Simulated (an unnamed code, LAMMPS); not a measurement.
# Amorphous 29Ga2O3-71GeO2 (mol %) (86 atoms) under strain, part 3 of 4

Aim: relax amorphous 29Ga2O3-71GeO2 (mol %) (86 atoms), then change its volume and shape to read moduli from the stress.

unnamed code; Kohn-Sham DFT, PBE, PAW (set soft_2), plane waves.

The cell: 14 Ga, 17 Ge and 55 O. The quench rate of 100 K/ps is many orders above laboratory rates. The starting topology of bonds comes from the classical model. The Brillouin zone is sampled at Γ only.

So far. Step 2 (Single point at the start): The r.m.s. force at the start is 0.84 eV/Å. Step 3 (Cell and atoms relaxed): The relaxation converged after 40 steps, with a largest force component of 0.021 eV/Å.

## 4. Single point at the relaxed geometry

One more single point at the end of the walk gives the fuller output and checks the residual forces.

The input, input.yaml:

```yaml
crystal:
  lattice:
    - [10.46766, -0.40125, -0.04625]
    - [-0.40125, 10.83137, 0.07851]
    - [-0.04625, 0.07851, 10.57316]
  atoms:
    - { symbol: Ga, position: [0.9655, 0.66179, 0.97899] }
    - { symbol: Ga, position: [0.6782, 0.96535, 0.1155] }
    - { symbol: Ga, position: [0.77431, 0.35136, 0.91588] }
    - { symbol: Ga, position: [0.44137, 0.72413, 0.68755] }
    - { symbol: Ga, position: [0.8516, 0.39882, 0.19537] }
    - { symbol: Ga, position: [0.11545, 0.90435, 0.94118] }
    [... 74 atom lines left out ...]
    - { symbol: O, position: [0.35317, 0.15158, 0.77486] }
    - { symbol: O, position: [0.4675, 0.87676, 0.5986] }
    - { symbol: O, position: [0.88865, 0.39391, 0.5961] }
    - { symbol: O, position: [0.3232, 0.72431, 0.82901] }
    - { symbol: O, position: [0.12895, 0.56649, 0.0004] }
    - { symbol: O, position: [0.9973, 0.95396, 0.54002] }
kpoints:
  mp_grid: { grid: [1, 1, 1] }
hamiltonian:
  xc: pbe
scf:
  occupations: { method: fermi_dirac, width: 0.05 }
output:
  forces: true
  stress: true
  populations: true
  dos:
    method: { smearing: { sigma: 0.08 } }
    de: 0.1
    projected: { site_lists: { Ga: [Ga], Ge: [Ge], O: [O] } }
  eigenvalues: true
  write_density: true
  write_potential: true
  volumetric_format: npy
  elf: true
```

Command:

```
$ dft run input.yaml --threads 4 --pin off --max-ram 8192MiB --backend cpu --events-out ev --progress --plain --runs-dir out
```

Numbers of over 12 decimals in the logs are rounded to 6 here.

What it wrote:

```text
[...]
Crystal: 86 atoms, lattice volume = 1196.988 Å³
Basis set: ecut = 420 eV, 23383 PW (Γ), exchange–correlation on 144×150×144 points (8 copies of the dense FFT grid, shifted against one another)
Bands: 461, of which v1, the nominal top of the filled ones, is band 375 counted from 1 (374 counted from 0)
Symmetry: 1 space group operations
[...]
k-points: 1
[...]
SCF iter   1: F=—  HF=-157185.652513 eV  |F-HF|=—  |Δ(HF+E_count)|=         —  Δρ=2.47e-3  dr2=7.07e-2  ethr=1.77e-3  ⟨swp⟩=6.0  Hψ=1682  notcnv=0  defer=61
[...]
SCF iter  10: F=-157185.657965 eV  HF=-157185.657965 eV  |F-HF|=1.86e-9  |Δ(HF+E_count)|=   6.93e-9  Δρ=1.06e-6  dr2=1.55e-8  ethr=1.33e-11  ⟨swp⟩=16.0  Hψ=3420  notcnv=0
SCF 1 converged in 10 iterations: F = -157185.657965 eV  dr2 = 1.55e-8
[...]
WARN: The input density's exchange-correlation potential varies sharply where the density is thin. Do not read a vacuum level from v_tot or v_xc, or from such a field of the output density. On a cell that repeats whose density bears no net charge and no dipole along the vacuum's axis use v_es (v_loc + v_h of the components); [...]
SCF converged after 10 iterations
Free energy (F): -157185.657965 eV
[...]
Internal energy: -157185.657965 eV  (E = F + TS)
E sigma→0 (E₀):  -157185.657965 eV
Fermi energy:    5.358870 eV
[...]
--- Forces (eV/Å), atoms counted from 1 ---
  atom   1  Ga    -0.00295146    -0.00196164     0.01112004
  atom   2  Ga     0.00909095    -0.00473305     0.00740612
  atom   3  Ga    -0.00104974    -0.00853739     0.00089806
  atom   4  Ga    -0.00832068     0.00163259     0.00283374
  atom   5  Ga    -0.00165013    -0.00375359    -0.00860320
  atom   6  Ga    -0.00086485     0.00845659     0.00237555
  atom   7  Ga    -0.00182653     0.00111256     0.00352387
  atom   8  Ga     0.00073532     0.00199836     0.00108976
  atom   9  Ga     0.00320144     0.00558666    -0.00091624
  atom  10  Ga     0.00736351     0.00736530    -0.00712829
  atom  11  Ga    -0.00060487     0.00628388     0.00555537
  atom  12  Ga     0.00303855     0.00235391     0.00404740
  atom  13  Ga    -0.00142333     0.00296594    -0.00345075
  atom  14  Ga    -0.00643690    -0.00670107     0.00511234
[...]
atom  85  O      0.00265666    -0.00156957     0.00131942
  atom  86  O     -0.00333131     0.00008912    -0.00682878
  max |Σ_I F_I| component: 1.62e-5 eV/Å
--- Stress (GPa, compression-positive) ---
       -0.008132       0.002465       0.003764
        0.002465      -0.025446       0.000499
        0.003764       0.000499      -0.007281
  P = ⅓ Tr σ = -0.0136 GPa (-0.136 kbar)
--- Band table (eV) ---
[...]
--- Löwdin populations: 86 sites ---
  site symbol       q [e]
     0     Ga     11.9500
     1     Ga     11.9362
     2     Ga     11.9249
[...]
85      O      6.6872
  spilling = 0.004424 (of n_electrons = 750.000000)
```

It took 16 s on 4 threads of Intel Xeon Platinum 8488C (Sapphire Rapids), shared host; peak memory 1.8 GiB.

The program notes that the exchange-correlation potential is rough where the density is thin.

Read from the output:

```
free energy                                      : -157185.6580 eV
free energy per atom                             : -1827.7402 eV/atom
SCF cycles                                       : 10
pressure                                         : -0.01362 GPa
r.m.s. force component                           : 0.00557 eV/Å
longest force                                    : 0.0259 eV/Å
Fermi energy                                     : 5.359 eV
gap (highest filled to lowest empty level) : 2.043 eV
spilling of the projection                       : 0.004424
```

Löwdin charges by element and coordination (they lack the spilled electrons, 0.039 e an atom on average):

```csv
element,coordination,atoms,mean charge (e),spread,least,most
Ga,all,14,1.06,0.0163,1.04,1.10
Ga,4,5,1.08,0.0188,1.05,1.10
Ga,5,9,1.06,0.0093,1.04,1.08
Ge,all,17,1.55,0.0294,1.47,1.59
Ge,4,11,1.57,0.0147,1.54,1.59
Ge,5,4,1.53,0.0121,1.52,1.55
Ge,6,2,1.49,0.0161,1.47,1.51
O,all,55,-0.689,0.0242,-0.732,-0.639
O,2,25,-0.709,0.0135,-0.732,-0.685
O,3,29,-0.673,0.0188,-0.732,-0.639
O,4,1,-0.675,0,-0.675,-0.675
```

States in the cell by windows of 1 eV, zero at the Fermi level; the larger projections on atomic orbitals stand beside the total:

```
from (eV)  to (eV)  total   O p  Ge p   O s  Ga d
      -18      -17   32.1   0.3   3.4  24.7   1.3
      -17      -16    1.7   0.0   0.1   1.4   0.0
      -16      -15    0.0   0.0   0.0   0.0   0.0
      -15      -14   69.3   1.3   0.1   0.4  67.2
      -14      -13   70.7   1.1   0.3   2.5  66.1
      -13      -10    0.0   0.0   0.0   0.0   0.0
      -10       -9   11.5   6.2   0.2   0.6   0.2
       -9       -8   12.4   7.0   0.4   0.9   0.1
       -8       -7   17.0  10.3   0.9   1.0   0.2
       -7       -6   22.7  15.2   2.1   0.9   0.2
       -6       -5   39.9  29.0   5.4   1.2   0.3
       -5       -4   38.6  29.8   3.4   1.3   0.3
       -4       -3   49.9  42.4   2.3   1.4   0.3
       -3       -2   73.5  68.6   1.2   0.9   0.5
       -2       -1   63.8  61.5   0.4   0.4   0.3
       -1        0    0.6   0.6   0.0   0.0   0.0
        0        1    0.9   0.1   0.0   0.2   0.0
        1        2    1.1   0.2   0.0   0.3   0.0
        2        3    5.7   1.7   0.4   0.9   0.0
        3        4   12.8   3.7   0.9   1.7   0.0
        4        5   23.9   6.9   2.3   2.3   0.0
```

The curve was stored every 0.100 eV, coarse against its broadening of 0.08 eV, so these counts are rough.

Between -26 and -18 eV lie 246 more states.

The levels nearest the highest filled one (over half full), pooled over k-points and spins:

| level less the highest filled one (eV) | occupation |
| --- | --- |
| -0.368 | 2 |
| -0.316 | 2 |
| -0.212 | 2 |
| -0.160 | 2 |
| -0.0763 | 2 |
| 0 | 2 |
| 2.04 | 0 |
| 3.87 | 0 |
| 3.93 | 0 |
| 3.96 | 0 |
| 4.16 | 0 |
| 4.39 | 0 |

ELF in the bc plane at fractional x = 0.048, with atoms of Ga and Ge and O within 0.2 Å of it. It is the smooth field of the valence electrons, not physical close to the nuclei.

Ten even steps from '_' (0.00) to '@' (0.86), each cell a mean:
```
....::--::::....____..........::==++--......................
::....::::::::..........____....::::....::==**++--......::--
**==::..____..::........______....____..++%%%%%%%%==..::==**
##++--..____..::..............::::..__..**%%**##@@**..::++%%
**--::::::::::..____......--**%%%%**::..==%%@@@@@@++....==**
..__::++####==..________::**@@%%%%@@++....==####**::______..
__..==%%@@@@%%==..______::**%%##%%@@**......::--..__________
..::==%%@@@@@@**..______..==**%%%%**::..__________________..
::::::++%%%%##--______..::::::----..__________________::----
++--::..::::..______..::::____..::--++**++--______..--**####
##==::____....______..::..____..++%%%%@@@@##::____::**%%%%%%
##==....++####++..____::::::..--**%%++%%@@##::____..**@@@@%%
++::..==@@@@@@%%--__..==****--::==%%##%%##--________::**####
....::**@@@@@@##--..--%%%%%%##--::++****--....====..__..::::
____..==##%%##++::::++%%****%%**::::..::::--**%%%%++..______
....__..--++==..__..--##%%%%@@++::______::==%%@@@@##::____..
==--..__..::::..____::--++**++::::..__..::==##%%%%++..__..--
**++::____..::::::::--::....__..::::::::..::--====::..__::==
====::____..::==**##**==..______........________......__..::
....______..--**%%@@@@##::______....__________::----::..____
____________==##@@@@@@##::________________..==%%@@%%**--____
____________..==####**--________......____::##@@@@@@%%++..__
__......________..::..______..--++++--....::**%%@@@@%%++..__
__..::::::..____________....::==**##==::....::==****==::..__
```
Columns run along b (10.8 Å), rows up along c (10.6 Å). Atoms in or near the plane, at fractional coordinates: Ga at (0.43, 0.90), Ge at (0.28, 0.31), Ge at (0.46, 0.57), Ge at (0.16, 0.87), Ge at (0.61, 0.33), O at (0.62, 0.51), O at (0.76, 0.85), O at (0.43, 0.39).

Valence density in the bc plane at fractional x = 0.048, with atoms of Ga and Ge and O within 0.2 Å of it. It is the smooth field of the valence electrons, not physical close to the nuclei.

Values in e/Å³, 13 rows by 16 columns, each cell a mean:
```
 0  0  1  0  0  0  3  3  0  0  0  0  0  0  1  0
 1  1 20  5  0  0 10 10  0  0  0  2  4  1  0  1
 0  0  2  1  0  0  0  1  2  0  0  1  2  0  0  0
 0  0  2  1  0  0  0  1  4  1  0  0  0  0  0  0
 0  0  1  0  0  0  0  2  1  0  0  0  0  0  0  0
 1  0  0  0  0  0  2 21  3  2  1  0  0  0  1  2
 0  0  1  1  0  0  1  1  1  4  4  0  0  0  0  1
 0  0  1  2  1  0  3  3  0  1  1  0  0  0  0  0
 0  0  0  1 12  3  2  2  1 11  8  1  1  0  0  0
 0  0  0  0  5  1  0  0  0  1  1  0  0  0  0  0
 0  0  0  0  1  1  0  0  0  0  0  0  0  0  0  0
 0  0  0  0  0  0  0  0  0  0  0  0  1  2  0  0
 0  0  0  0  0  0  0  0  0  0  0  0  1  2  0  0
```
Columns run along b (10.8 Å), rows up along c (10.6 Å). Atoms in or near the plane, at fractional coordinates: Ga at (0.43, 0.90), Ge at (0.28, 0.31), Ge at (0.46, 0.57), Ge at (0.16, 0.87), Ge at (0.61, 0.33), O at (0.62, 0.51), O at (0.76, 0.85), O at (0.43, 0.39).

The highest filled and lowest empty levels differ by 2.04 eV (at Γ alone); a semilocal functional tends to put such gaps too low. In a disordered cell it changes from sample to sample, and tail or defect levels can set it. Mean Löwdin charges: Ga +1.06, Ge +1.55, O -0.69 e (they miss 0.44 % of the electrons, so they add up to more than the cell's charge).

## 5. Volume -3 %

The relaxed cell is scaled evenly and the atoms are relaxed again; the stress at the end gives one point of P(V).

input.yaml, the sections that differ from step 4:

```yaml
crystal:
  lattice:
    - [10.36192, -0.3972, -0.04578]
    - [-0.3972, 10.72195, 0.07772]
    - [-0.04578, 0.07772, 10.46635]
  atoms:
    [... the 86 atom lines of step 4 ...]
output:
  forces: true
  eigenvalues: true
  stress: true
relax:
  f_tol: 0.05
  max_steps: 70
# kpoints, hamiltonian, scf: as in step 4
```

What it wrote:

```text
Warning: output.stress: scf.convergence.dr2_threshold = 1e-7 eV (the SCF's general default) is looser than the 8.6e-9 eV advised for a printed stress (1e-10 eV for each atom of the cell: 86). What an SCF threshold leaves in a stress goes as its square root, and in the free energy as the threshold itself, and one threshold admits the most on a small cell: [...]
[...]
Crystal: 86 atoms, lattice volume = 1161.078 Å³
Basis set: ecut = 420 eV, 22685 PW (Γ), exchange–correlation on 144×144×144 points (8 copies of the dense FFT grid, shifted against one another)
Bands: 461, of which v1, the nominal top of the filled ones, is band 375 counted from 1 (374 counted from 0)
Symmetry: 1 space group operations
[...]
k-points: 1
[...]
SCF iter   1: F=—  HF=-157185.154026 eV  |F-HF|=—  |Δ(HF+E_count)|=         —  Δρ=2.49e-3  dr2=7.09e-2  ethr=1.77e-3  ⟨swp⟩=6.0  Hψ=1687  notcnv=0  defer=63
[...]
SCF iter   5: F=—  HF=-157185.159694 eV  |F-HF|=—  |Δ(HF+E_count)|=   5.73e-5  Δρ=9.92e-5  dr2=1.04e-4  ethr=3.96e-8  ⟨swp⟩=2.0  Hψ=662  notcnv=0  defer=81
SCF iter   6: F=-157185.159699 eV  HF=-157185.159699 eV  |F-HF|=2.89e-7  |Δ(HF+E_count)|=   5.03e-6  Δρ=2.80e-5  dr2=9.51e-6  ethr=8.33e-9  ⟨swp⟩=9.0  Hψ=2324  notcnv=0
SCF 1 converged in 6 iterations: F = -157185.159699 eV  dr2 = 9.51e-6
[...]
relax step   1: F+E_penalty+E_count = -157185.15969943 eV  Δ(F+E_penalty+E_count) = +0.000e0 eV  max|allowed force component| = 4.552e-1 eV/Å  Δτ_max = 0.0000 Å  (6 SCF iters, dr2 threshold 6.25e-5 eV, accepted)
[...]
relax step   2: F+E_penalty+E_count = -157185.34192971 eV  Δ(F+E_penalty+E_count) = -1.822e-1 eV  max|allowed force component| = 2.440e-1 eV/Å  Δτ_max = 0.0424 Å  (6 SCF iters, dr2 threshold 1.29e-5 eV, accepted)
[...]
relax step   3: F+E_penalty+E_count = -157185.43860289 eV  Δ(F+E_penalty+E_count) = -9.667e-2 eV  max|allowed force component| = 1.134e-1 eV/Å  Δτ_max = 0.0547 Å  (7 SCF iters, dr2 threshold 3.72e-6 eV, accepted)
relax step   4: F+E_penalty+E_count = -157185.46961630 eV  Δ(F+E_penalty+E_count) = -3.101e-2 eV  max|allowed force component| = 2.434e-1 eV/Å  Δτ_max = 0.2000 Å  (8 SCF iters, dr2 threshold 2.78e-6 eV, accepted)
relax step   5: F+E_penalty+E_count = -157185.49126616 eV  Δ(F+E_penalty+E_count) = -2.165e-2 eV  max|allowed force component| = 1.232e-1 eV/Å  Δτ_max = 0.0263 Å  (6 SCF iters, dr2 threshold 1.28e-5 eV, accepted)
relax step   6: F+E_penalty+E_count = -157185.50202869 eV  Δ(F+E_penalty+E_count) = -1.076e-2 eV  max|allowed force component| = 9.529e-2 eV/Å  Δτ_max = 0.0712 Å  (7 SCF iters, dr2 threshold 3.90e-6 eV, accepted)
[...]
relax step   7: F+E_penalty+E_count = -157185.50640055 eV  Δ(F+E_penalty+E_count) = -4.372e-3 eV  max|allowed force component| = 4.953e-2 eV/Å  Δτ_max = 0.0118 Å  (8 SCF iters, accepted)
SCF converged after 8 iterations
Free energy (F): -157185.506401 eV
[...]
Internal energy: -157185.506401 eV  (E = F + TS)
E sigma→0 (E₀):  -157185.506401 eV
Fermi energy:    5.777128 eV
[...]
Σ components = -157185.506401   (vs F -157185.506401, Δ=0.00e0)
--- Forces (eV/Å), atoms counted from 1 ---
  atom   1  Ga     0.00781480     0.04953396     0.02641780
  atom   2  Ga     0.00211611     0.04707754     0.02677861
  atom   3  Ga    -0.03568210    -0.02177669     0.01709441
  atom   4  Ga     0.02012645     0.00136064    -0.02205411
[...]
atom  86  O      0.00886187    -0.00805591     0.00217421
  max |Σ_I F_I| component: 4.37e-5 eV/Å
--- Stress (GPa, compression-positive) ---
        1.844645       0.014992      -0.004901
        0.014992       1.883293       0.429778
       -0.004901       0.429778       1.126144
  P = ⅓ Tr σ = 1.6180 GPa (16.180 kbar)
--- Band table (eV) ---
[...]
--- Relaxed structure (7 steps of the walk, 7 accepted, 0 SCFs on fresh bases) ---
  F+E_penalty+E_count = -157185.50640055 eV   max|allowed force component| = 4.953e-2 eV/Å
  atoms:
    - { symbol: Ga, position: [0.965224, 0.658884, 0.996489] }
    - { symbol: Ga, position: [0.682379, 0.965891, 0.119395] }
    - { symbol: Ga, position: [0.771910, 0.345894, 0.910583] }
    - { symbol: Ga, position: [0.440892, 0.722423, 0.690069] }
[...]
- { symbol: O, position: [0.988626, 0.958273, 0.536492] }
```

Wall time 65 s (4 threads); peak memory 1.8 GiB; 4 min of CPU time.

The program notes that the SCF threshold is loose for the stress.

The relaxation converged after 7 steps, 0.347 eV below its start, with a largest force component of 0.050 eV/Å.

Volume -3 %: the energy stands 0.152 eV above that of the reference, at a pressure of 1.62 GPa.

## 6. Volume +3 %

The relaxed cell is scaled to another volume.

Input and log are left out; they have the form of those shown for this kind of step.

Wall time 91 s (4 threads of Intel Xeon Platinum 8488C (Sapphire Rapids), shared host); peak memory 1.9 GiB; 5.7 min of CPU time.

The relaxation converged after 9 steps, 0.263 eV below its start, with a largest force component of 0.019 eV/Å.

Volume +3 %: the energy stands 0.185 eV above that of the reference, at a pressure of -1.64 GPa.

## 7. Volume -6 %

The relaxed cell is scaled to another volume.

Input and log are left out; they have the form of those shown for this kind of step.

It took 66 s on 4 threads of Intel Xeon Platinum 8488C (Sapphire Rapids), shared host; peak memory 1.8 GiB.

The relaxation converged after 7 steps, 1.36 eV below its start, with a largest force component of 0.036 eV/Å.

Volume -6 %: the energy stands 0.755 eV above that of the reference, at a pressure of 3.89 GPa.

## 8. Volume +6 %

The relaxed cell is scaled to another volume.

Input and log are left out; they have the form of those shown for this kind of step.

The job ended after 94 s (4 threads of Intel Xeon Platinum 8488C (Sapphire Rapids), shared host; peak memory 1.9 GiB; 5.8 min of CPU time).

The relaxation converged after 8 steps, 0.981 eV below its start, with a largest force component of 0.025 eV/Å.

Volume +6 %: the energy stands 0.722 eV above that of the reference, at a pressure of -3.14 GPa.

(Part 3 of 4 ends here.)

[Logs are printed without paths, hosts, clocks, repeated set-up lines and the standing remarks that a program may print on its own settings, such as how far it seeks lower states.]

[Hosts, paths, dates, database ids (printed as entryN), source tags and the programs' standing remarks are cut or masked in the printed files.]
